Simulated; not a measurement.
## Superlattices: ZnCdTeSe by DFT and G0W0

Wanted: a short ladder of methods on each member of a series (ZnCdTeSe; superlattices).

Method: LDA, HSE06 and G0W0, plane waves, PAW.

The structure was built from a prototype and need not be the compound's stable phase.

**1. Starting point**

Symmetry: Pmm2, No. 25, orthorhombic system. The conventional cell has a = 4.207 Å, b = 4.255 Å, c = 6.018 Å, α = 90.00°, β = 90.00°, γ = 90.00°. Cd has 2 Se at 2.61 Å and 2 Te at 2.74 Å nearest. Se has 2 Zn at 2.46 Å and 2 Cd at 2.61 Å nearest. Zn has 2 Se at 2.46 Å and 2 Te at 2.58 Å nearest. Te has 2 Zn at 2.58 Å and 2 Cd at 2.74 Å nearest. It derives from CdSe. Farther neighbours and most contacts between anions are not listed.

The structure was relaxed with LDA. The runs that relaxed it are not among those shown. Spin-orbit coupling is left out unless a step names it. The default PAW set here is soft_2. Its files were made with PBE.

**2. ZnCdTeSe, (CdSe)1(ZnTe)1 along [001]: LDA**

Levels along a band path, at the cheap level, show where the edges lie and whether the meshes to come will hold them.

This step: DFT, LDA, plane waves, PAW.

Contents of input.yaml:

```yaml
crystal:
  lattice:
    - [4.2553829614, 0.0, 0.0]
    - [0.0, 4.2068412928, 0.0]
    - [0.0, 0.0, 6.0177890768]
  atoms:
    - { symbol: Cd, position: [0.0, 0.0, 0.1438951984] }
    - { symbol: Se, position: [0.5, 0.0, 0.3947732569] }
    - { symbol: Zn, position: [0.5, 0.5, 0.6081278725] }
    - { symbol: Te, position: [0.0, 0.5, 0.8515535116] }
kpoints:
  mp_grid: { grid: [6, 6, 4] }
  band_path:
    path:
      - [[0.0, 0.0, 0.0], [0.5, 0.0, 0.0], [0.5, 0.5, 0.0], [0.0, 0.5, 0.0], [0.0, 0.0, 0.0], [0.0, 0.0, 0.5], [0.5, 0.0, 0.5], [0.5, 0.5, 0.5], [0.0, 0.5, 0.5], [0.0, 0.0, 0.5]]
      - [[0.5, 0.0, 0.0], [0.5, 0.0, 0.5]]
      - [[0.0, 0.5, 0.0], [0.0, 0.5, 0.5]]
      - [[0.5, 0.5, 0.0], [0.5, 0.5, 0.5]]
    npoints: 10
hamiltonian:
  xc: lda
scf:
  occupations: { method: fermi_dirac, width: 0.02 }
  n_extra_bands: 5
output:
  eigenvalues: true
  write_density: true
  write_potential: true
  elf: true
  volumetric_format: npy
```

On the command line:

```
> dft run input.yaml --threads 3 --pin off --max-ram 92160MiB --backend cuda --events-out ev --progress --plain --runs-dir out --devices 1 --max-vram 13GiB
```

Numbers of over 12 decimals in the logs are rounded to 6 here.

Log:

```text
scf.n_extra_bands = 5 over 32 filled bands (N_el = 64.0): the run solves 37 bands
GPUs: using 1 of 1 available (devices: 1).
Engine: dft, x86_64-unknown-linux-gnu
Pseudopotentials: kind: paw
Pseudopotential: Cd, paw, valence charge 20, recommended cutoff 420 eV (normal), Cd.paw
Pseudopotential: Se, paw, valence charge 16, recommended cutoff 420 eV (normal), Se.paw
Pseudopotential: Zn, paw, valence charge 12, recommended cutoff 420 eV (normal), Zn.paw
Pseudopotential: Te, paw, valence charge 16, recommended cutoff 420 eV (normal), Te.paw
Functional definition: SPW92
  exchange = slater_x
  correlation = pw_c
device memory: the entry about to start is reckoned to put 3.0 GiB on a device that reports 38.4 GiB free (of which the cap on the GPU budget leaves the run 13.0 GiB)
GPU FFT provider: cuFFT
GPU libraries: cuBLAS 13.8.2, cuFFT 12.4.0, cuSOLVER 12.3.4
Crystal: 4 atoms, lattice volume = 107.729 Å³
Basis set: ecut = 420 eV, 2113 PW (Γ)
Bands: 37, of which v1, the nominal top of the filled ones, is band 32 counted from 1 (31 counted from 0)
Symmetry: 4 space group operations
Space group: Pmm2 (ITA 25), of the structure as read, at distance tolerance 4.8e-5 Å
k-points: 48 of 144 (time reversal used)
Non-local potential: Cd, projectors of the file, l = 0: 3, l = 1: 2, l = 2: 2, l = 3: 1
Non-local potential: Se, projectors of the file, l = 0: 2, l = 1: 2, l = 2: 3, l = 3: 1
Non-local potential: Zn, projectors of the file, l = 0: 2, l = 1: 2, l = 2: 3, l = 3: 1
Non-local potential: Te, projectors of the file, l = 0: 2, l = 1: 2, l = 2: 2, l = 3: 2
PAW form: soft (Blöchl's): semilocal exchange-correlation on the pseudo side does not see the compensation charge
PAW frozen core: Cd, regenerated for the run's functional, and the local potential with it (the file was generated under x = pbe(κ = 0.804, μ = 0.219515), c = pbe(β = 0.066725))
PAW frozen core: Se, regenerated for the run's functional, and the local potential with it (the file was generated under x = pbe(κ = 0.804, μ = 0.219515), c = pbe(β = 0.066725))
PAW frozen core: Zn, regenerated for the run's functional, and the local potential with it (the file was generated under x = pbe(κ = 0.804, μ = 0.219515), c = pbe(β = 0.066725))
PAW frozen core: Te, regenerated for the run's functional, and the local potential with it (the file was generated under x = pbe(κ = 0.804, μ = 0.219515), c = pbe(β = 0.066725))
PAW one-centre angular grid: Cd, 590 points (default); XC on 64 Gauss nodes
PAW one-centre angular grid: Se, 590 points (default); XC on 64 Gauss nodes
PAW one-centre angular grid: Zn, 590 points (default); XC on 64 Gauss nodes
PAW one-centre angular grid: Te, 590 points (default); XC on 64 Gauss nodes
Initial density: superposition of atomic densities (neutral atoms: chi_scale 0, normalization atom), corrected by the library's trained network
Initial wavefunctions: pseudopotential atomic-orbital guess
GPU buffer pool allocated for 40500 grid points (all kernels)
GPU transforms: local potential and band sums: pruned to the plane-wave sphere, on 30×30×45
Functional: x = slater, c = lda
SCF iter   1: F=—  HF=-23576.453450 eV  |F-HF|=—  |Δ(HF+E_count)|=         —  Δρ=6.01e-3  dr2=2.58e-2  ethr=1.77e-3  ⟨swp⟩=6.9  Hψ=7016  notcnv=0
preconditioner: auto → Resta (q_TF=auto, 2.501 Å⁻¹)  ε∞=5.1  [insulator: Δε(μ)=0.453 eV  Ē_g=10.571 eV  σ=0.020 eV  W_gap=1.00  n_scr=28 (ndim 8)  ℏωp=21.5 eV  f_vac=0.140  D(μ)=0.00/eV (n_scr^D=0)  ε∞_Penn≈5.1]
SCF iter   2: F=—  HF=-23576.445602 eV  |F-HF|=—  |Δ(HF+E_count)|=   7.85e-3  Δρ=2.57e-3  dr2=5.16e-3  ethr=4.04e-5  ⟨swp⟩=2.1  Hψ=3191  notcnv=0  defer=24
SCF iter   3: F=—  HF=-23576.445058 eV  |F-HF|=—  |Δ(HF+E_count)|=   5.44e-4  Δρ=1.10e-3  dr2=8.50e-4  ethr=8.06e-6  ⟨swp⟩=2.0  Hψ=2503  notcnv=0  defer=24
SCF iter   4: F=—  HF=-23576.445263 eV  |F-HF|=—  |Δ(HF+E_count)|=   2.05e-4  Δρ=5.01e-4  dr2=2.11e-4  ethr=1.33e-6  ⟨swp⟩=2.0  Hψ=2360  notcnv=0  defer=24
SCF iter   5: F=—  HF=-23576.445034 eV  |F-HF|=—  |Δ(HF+E_count)|=   2.29e-4  Δρ=1.28e-4  dr2=2.42e-5  ethr=3.30e-7  ⟨swp⟩=2.0  Hψ=2261  notcnv=0  defer=24
SCF iter   6: F=—  HF=-23576.445843 eV  |F-HF|=—  |Δ(HF+E_count)|=   8.09e-4  Δρ=4.68e-5  dr2=3.21e-6  ethr=3.78e-8  ⟨swp⟩=3.0  Hψ=3130  notcnv=0  defer=24
SCF iter   7: F=—  HF=-23576.445844 eV  |F-HF|=—  |Δ(HF+E_count)|=   1.02e-6  Δρ=1.39e-5  dr2=3.28e-7  ethr=5.02e-9  ⟨swp⟩=2.0  Hψ=3086  notcnv=0  defer=24
SCF iter   8: F=-23576.445844 eV  HF=-23576.445844 eV  |F-HF|=5.28e-9  |Δ(HF+E_count)|=   1.40e-8  Δρ=5.46e-6  dr2=4.54e-8  ethr=1.56e-10  ⟨swp⟩=5.6  Hψ=5469  notcnv=0
SCF 1 converged in 8 iterations: F = -23576.445844 eV  dr2 = 4.54e-8
[...]
device memory: the entry about to start is reckoned to put 1.8 GiB on a device that reports 34.9 GiB free (of which the cap on the GPU budget leaves the run 13.0 GiB)
NSCF: frozen V_eff on 124 k-points
SCF converged after 8 iterations
Free energy (F): -23576.445844 eV
Harris-Foulkes:  -23576.445844 eV  (|F-HF|=5.28e-9)
Internal energy: -23576.445844 eV  (E = F + TS)
E sigma→0 (E₀):  -23576.445844 eV
Entropy (-TS):   -0.000000 eV (-0.000 meV/atom)
Fermi energy:    8.035307 eV
--- Per-component energies (eV) ---
  E_band       = -1152.576059
  E_kinetic    = 939.457215
  E_local      = -9643.105519  (includes V_loc(G=0)·N_el)
  E_nonlocal   = -236.308601
  E_hartree    = 4687.680619
  E_xc         = -539.096465
  E_vxc        = -479.119376  (∫ρ·V_xc dr)
  E_paw        = -12040.915292  (= ΣΔE_a)
  E_vpaw       = -1108.868554  (= ΣTr[D̂ρ^β])
  E_aug_tail   = -0.001111  (compensation charges beyond the density's cutoff)
  E_ewald      = -6749.376423
  E_core_change = 5.219734  (= ΣΔE_core)
  E_smearing   = -0.000000  (= −TS)
  E_closure    = -0.000000  (closes the sum)
  Σ components = -23576.445844   (vs F -23576.445844, Δ=0.00e0)
--- Band table (eV; the first three rows and the last of 48) ---
  k-point 0: bands = [... 28 lower, 5.3218, 7.4487, 7.6208, 7.7962, 8.2728, 10.2537, 10.5541, 12.6508, ... 1 higher]
  k-point 1: bands = [... 28 lower, 5.5540, 6.1421, 7.1962, 7.4385, 9.5771, 10.3859, 10.8893, 12.0447, ... 1 higher]
  k-point 2: bands = [... 28 lower, 5.7046, 5.9731, 6.6114, 7.0352, 10.4374, 10.6898, 11.1362, 11.6166, ... 1 higher]
  k-point 47: bands = [... 28 lower, 4.7488, 4.8442, 4.9823, 5.0859, 12.2269, 12.2623, 12.4679, 12.7771, ... 1 higher]
```

Run time: 7 s. Hardware: 1 × NVIDIA H100 80GB HBM3 (shared by 6 runs) with 3 threads of AMD EPYC 7R13 (Zen 3), shared host; peak memory 1 GiB; 12 s of CPU time.

Numbers from this step:

* filled bands: 32
* gap: 0.4766 eV
* valence top at: Γ
* conduction bottom at: Γ
* least direct gap: 0.4766 eV

The gap is direct, at Γ.

Electronic bands along the path, in eV, zero at the top of the highest nominally filled band:

```csv
point,band 29,band 30,band 31,band 32,band 33,band 34,band 35,band 36
Γ,-2.47,-0.35,-0.18,0.00,0.48,2.46,2.76,4.85
halfway,-2.47,-2.21,-1.14,-0.15,1.94,3.23,4.56,4.66
X,-2.90,-2.59,-1.79,-0.41,2.59,3.99,4.84,5.05
halfway,-2.65,-2.63,-2.41,-1.60,3.16,3.22,3.66,3.88
S,-2.62,-2.46,-2.25,-2.10,2.22,2.38,2.42,2.95
halfway,-2.74,-2.33,-2.16,-2.06,3.11,3.20,3.63,3.98
Y,-2.92,-2.50,-1.40,-0.93,3.26,3.26,4.93,4.94
halfway,-2.28,-2.09,-1.08,-0.39,2.21,2.73,4.32,5.11
Γ,-2.47,-0.35,-0.18,0.00,0.48,2.46,2.76,4.85
halfway,-2.24,-1.65,-0.60,-0.36,1.78,2.59,3.09,4.25
Z,-2.09,-1.82,-1.18,-0.76,2.64,2.89,3.34,3.82
halfway,-1.94,-1.57,-1.34,-0.55,2.22,3.12,4.60,4.83
U,-1.78,-1.16,-1.06,-0.32,1.27,2.35,5.07,5.43
halfway,-3.05,-2.17,-1.68,-1.61,3.02,3.68,4.57,4.69
R,-3.05,-2.95,-2.81,-2.71,4.43,4.47,4.67,4.98
halfway,-2.76,-2.54,-1.74,-1.57,2.94,3.74,4.59,4.77
T,-1.35,-1.17,-1.00,-0.90,1.38,2.05,5.19,5.33
halfway,-1.66,-1.61,-1.24,-1.04,2.48,2.80,4.62,5.00
Z,-2.09,-1.82,-1.18,-0.76,2.64,2.89,3.34,3.82
jump to X,-2.90,-2.59,-1.79,-0.41,2.59,3.99,4.84,5.05
halfway,-1.91,-1.90,-1.79,-0.37,2.00,3.15,4.86,5.16
U,-1.78,-1.16,-1.06,-0.32,1.27,2.35,5.07,5.43
jump to Y,-2.92,-2.50,-1.40,-0.93,3.26,3.26,4.93,4.94
halfway,-2.02,-1.74,-1.38,-0.92,2.31,2.73,4.81,5.23
T,-1.35,-1.17,-1.00,-0.90,1.38,2.05,5.19,5.33
jump to S,-2.62,-2.46,-2.25,-2.10,2.22,2.38,2.42,2.95
```

**3. ZnCdTeSe, (CdSe)1(ZnTe)1 along [001]: G0W0**

G0W0 replaces the xc potential by the self-energy, built once from these orbitals. Only a window of levels is corrected, while the sums run over the empty bands that the input names.

This step: G0W0 on LDA, plane waves, PAW.

input.yaml, the sections that differ from step 2:

```yaml
kpoints:
  mp_grid: { grid: [4, 4, 4] }
scf:
  occupations: { method: fixed }
gw:
  n_empty_bands: 321
  ecut_chi: 120.0
  qp_bands: [v2, c2]
  qp_kpoints: band_edges
  screening: { model: contour_deformation }
# crystal, hamiltonian: as in step 2
# output: removed
```

Log:

```text
GPUs: using 1 of 1 available (devices: 1).
[...]
GPU FFT provider: cuFFT
GPU libraries: cuBLAS 13.8.2, cuFFT 12.4.0, cuSOLVER 12.3.4
Crystal: 4 atoms, lattice volume = 107.729 Å³
Basis set: ecut = 420 eV, 2113 PW (Γ)
Bands: 39, of which v1, the nominal top of the filled ones, is band 32 counted from 1 (31 counted from 0)
Symmetry: 4 space group operations
[...]
k-points: 27 of 64 (time reversal used)
[...]
GPU buffer pool allocated for 40500 grid points (all kernels)
[...]
SCF iter   1: F=—  HF=-23576.404139 eV  |F-HF|=—  |Δ(HF+E_count)|=         —  Δρ=5.87e-3  dr2=2.34e-2  ethr=1.77e-3  ⟨swp⟩=4.6  Hψ=3413  notcnv=0  defer=124
[...]
SCF iter   8: F=-23576.396305 eV  HF=-23576.396305 eV  |F-HF|=4.97e-9  |Δ(HF+E_count)|=  2.33e-10  Δρ=4.49e-6  dr2=3.21e-8  ethr=1.56e-10  ⟨swp⟩=10.7  Hψ=4565  notcnv=0
SCF 1 converged in 8 iterations: F = -23576.396305 eV  dr2 = 3.21e-8
[...]
NSCF: frozen V_eff on 27 k-points, pencils in batches of 32, up to order 156
[...]
NSCF: frozen V_eff on 27 k-points
G₀W₀ screening: q 1/27
[... further progress lines ...]
SCF converged after 8 iterations
Free energy (F): -23576.396305 eV
[...]
Internal energy: -23576.396305 eV  (E = F + TS)
E sigma→0 (E₀):  -23576.396305 eV
Fermi energy:    7.807605 eV
[...]
--- Band table (eV; the first three rows and the last of 27) ---
  k-point 0: bands = [... 28 lower, 5.3297, 7.4555, 7.6317, 7.8076, 8.2759, 10.2555, 10.5566, 12.6525, ... 3 higher]
  k-point 1: bands = [... 28 lower, 5.5618, 6.1472, 7.2063, 7.4493, 9.5809, 10.3886, 10.8919, 12.0465, ... 3 higher]
  k-point 2: bands = [... 28 lower, 5.7121, 5.9805, 6.6214, 7.0454, 10.4408, 10.6915, 11.1391, 11.6201, ... 3 higher]
  k-point 26: bands = [... 28 lower, 4.7566, 4.8473, 4.9894, 5.0917, 12.2328, 12.2649, 12.4740, 12.7807, ... 3 higher]
--- G₀W₀: contour deformation, 8 samples at zero and on the imaginary axis and 1 off it, 64 q-points, 321 empty bands' worth ---
  eigenvalues of the whole cell's RPA ε∞ on this k-mesh (on a slab, of 1 + 4πα/V) = 15.6261, 24.5478, 41.6876; static W/v taken at q = 0 is 0.031924
  gw.qp_kpoints: band_edges: 11 of 27 stored k-points solved, in 1 pass; an edge of the gap read off the rows below is read off those points alone
    valence top: of the k-points left out ik 11 came nearest to being solved in a further pass, in band 32 (counted from 1, as in the quasiparticle table): it holds the edge there only if its correction is more favourable than any solved in that band by at least 0.553 eV; those differ by 0.074 eV
    conduction bottom: of the k-points left out ik 4 came nearest to being solved in a further pass, in band 33 (counted from 1, as in the quasiparticle table): it holds the edge there only if its correction is more favourable than any solved in that band by at least 1.212 eV; those differ by 0.223 eV
  `?` marks the rows in doubt; gw_qp.tsv's column doubts and the gw_qp event give each row's grounds
    ik  band        ε_KS         Σx   Σc(E_QP)       V_xc       Z   E_QP_lin       E_QP  E_QP is
     0    31      7.6317   -19.7290     1.6939   -17.6877  0.7267     7.2687     7.2843  root
     0    32      7.8076   -19.0863     1.5872   -17.1622  0.7276     7.4565     7.4707  root
     0    33      8.2759    -9.9235    -3.7614   -14.1392  0.7483     8.7773     8.7302  root
     0    34     10.2555    -7.8185    -3.8813   -12.0024  0.7453    10.5689    10.5580  root
     1    31      7.2063   -18.9885     1.7759   -16.8421  0.7235     6.8167     6.8357  root
     1    32      7.4493   -18.2640     1.6338   -16.2771  0.7253     7.0797     7.0963  root
     1    33      9.5809   -10.2621    -3.6749   -14.3082  0.7391     9.9715     9.9522  root
     1    34     10.3886    -7.9761    -3.9760   -12.2910  0.7434    10.7424    10.7276  root
[...]
19    34     10.9550    -9.5382    -4.3534   -14.3787  0.7364    11.4786    11.4421  root ?
[...]
20    34     10.1484    -9.1723    -4.2418   -13.8779  0.7455    10.6686    10.6122  root ?
[...]
24    31      5.5587   -16.6671     2.1322   -14.1286  0.7034     5.1255     5.1524  root
    24    32      5.7042   -16.5011     1.9167   -14.1735  0.7136     5.2655     5.2933  root
    24    33     10.0148    -6.9301    -3.7245   -10.8862  0.7522    10.2518    10.2463  root
    24    34     10.1784    -6.6229    -3.7063   -10.5410  0.7526    10.3946    10.3901  root
```

The job ended after 42 s (1 × NVIDIA H100 80GB HBM3 (shared by 6 runs) with 3 threads; peak memory 2 GiB).

Numbers from this step:

```yaml
bands_summed: 353
rpa_eps_infinity_on_this_mesh_eigenvalues: 15.63, 24.55, 41.69
plane_waves_in_the_screening_matrix: 319
q_points_in_the_mesh: 64
g0w0_gap_on_the_mesh: 1.260 eV
k_of_the_valence_top: 0, 0, 0
k_of_the_conduction_bottom: 0, 0, 0
starting_gap_on_the_mesh: 0.4683 eV
z_at_the_valence_top: 0.7276
z_at_the_conduction_bottom: 0.7483
least_direct_g0w0_gap_on_the_computed_points: 1.260 eV
```

The gap on the mesh goes from 0.47 eV to 1.26 eV, a correction of +0.79 eV. Between the two edge states, bare exchange in place of the xc potential would open the gap by 6.14 eV, and correlation takes back 5.35 eV.

**4. ZnCdTeSe, (CdSe)1(ZnTe)1 along [001]: HSE06**

HSE06 mixes in a quarter of exact exchange at short range. Exchange couples all pairs of k points, which makes a full band path dear, so levels are read on the mesh and at chosen points.

This step: DFT, HSE06, plane waves, PAW.

input.yaml: that of step 3 with these lines changed.

```diff
@@ -12,11 +12,19 @@
   mp_grid: { grid: [4, 4, 4] }
+  band_path:
+    path:
+      - [0.0, 0.0, 0.0]
+      - [0.5, 0.0, 0.0]
+      - [0.5, 0.5, 0.0]
+      - [0.0, 0.5, 0.0]
+      - [0.0, 0.0, 0.5]
+      - [0.5, 0.0, 0.5]
+      - [0.5, 0.5, 0.5]
+      - [0.0, 0.5, 0.5]
+    npoints: 1
 hamiltonian:
-  xc: lda
+  xc: hse06
 scf:
   occupations: { method: fixed }
-gw:
-  n_empty_bands: 321
-  ecut_chi: 120.0
-  qp_bands: [v2, c2]
-  qp_kpoints: band_edges
-  screening: { model: contour_deformation }
+  n_extra_bands: 5
+output:
+  eigenvalues: true
```

Log:

```text
[...]
GPUs: using 1 of 1 available (devices: 1).
[...]
davidson cushion auto → on  (no smearing: the cushion is to keep the highest requested band from converging to the state above it; pin scf.eigensolver.cushion to override)
[...]
GPU FFT provider: cuFFT
GPU libraries: cuBLAS 13.8.2, cuFFT 12.4.0, cuSOLVER 12.3.4
Crystal: 4 atoms, lattice volume = 107.729 Å³
Basis set: ecut = 420 eV, 2113 PW (Γ)
Bands: 37, of which v1, the nominal top of the filled ones, is band 32 counted from 1 (31 counted from 0)
Symmetry: 4 space group operations
[...]
k-points: 27 of 64 (time reversal used)
[...]
GPU buffer pool allocated for 40500 grid points (all kernels)
[...]
SCF iter   1: F=—  HF=-24024.481494 eV  |F-HF|=—  |Δ(HF+E_count)|=         —  Δρ=1.62e-3  dr2=2.62e-3  ethr=1.77e-3  ⟨swp⟩=9.5  Hψ=4444  notcnv=0
[...]
hybrid SCF converged: 2 outer / 11 inner (+4 warm-up), last move |dexx| = 1.67e-6 eV, tail = 1.08e-7 eV
Stability not checked: this state was not tested for a lower state beside it, because the functional holds exact exchange (a hybrid, or Hartree-Fock), whose exchange loop this test does not read (fock_operator; see scf.lower_state_search)
Free energy (F): -24034.475133 eV
Frozen-core exchange: fock
[...]
Internal energy: -24034.475133 eV  (E = F + TS)
E sigma→0 (E₀):  -24034.475133 eV
Fermi energy:    7.599400 eV
[...]
--- Band table (eV; the first three rows and the last of 27) ---
  k-point 0: bands = [... 28 lower, 4.9504, 7.2397, 7.3986, 7.5994, 9.2382, 10.9930, 11.3362, 13.4793, ... 1 higher]
  k-point 1: bands = [... 28 lower, 5.1960, 6.0356, 6.9602, 7.2340, 10.3978, 11.1723, 11.7168, 12.8695, ... 1 higher]
  k-point 2: bands = [... 28 lower, 5.3225, 5.6324, 6.3539, 6.8205, 11.3572, 11.4462, 12.0059, 12.4987, ... 1 higher]
  k-point 26: bands = [... 28 lower, 4.3177, 4.4646, 4.5812, 4.7941, 12.9685, 13.2331, 13.4700, 13.5289, ... 1 higher]
```

Run time: 31 s. Hardware: 1 × NVIDIA H100 80GB HBM3 (shared by 6 runs) with 3 threads; peak memory 1.4 GiB; 48 s of CPU time.

Numbers from this step:

| Property | Result |
| --- | --- |
| gap | 1.639 eV |
| valence top at | Γ |
| conduction bottom at | k = Γ |
| least direct gap | 1.639 eV |
| exact-exchange fraction | 0.25 |

The gap stands +1.16 eV against LDA.

(Continued in part 2 of 4.)

[Paths, hosts, dates, memory and timing lines, banners, echoed tables and standing remarks are left out of the program output.]

[Logs are printed without paths, hosts, clocks, repeated set-up lines and the standing remarks that a program may print on its own settings, such as how far it seeks lower states.]

[Runs of the session that timed out or met a known fault of the program may be left out.]

[Cells called generated may have been cut or substituted from an entry of the Crystallography Open Database or the Materials Project.]

[Hosts, paths, dates, database ids (printed as entryN), source tags and the programs' standing remarks are cut or masked in the printed files.]
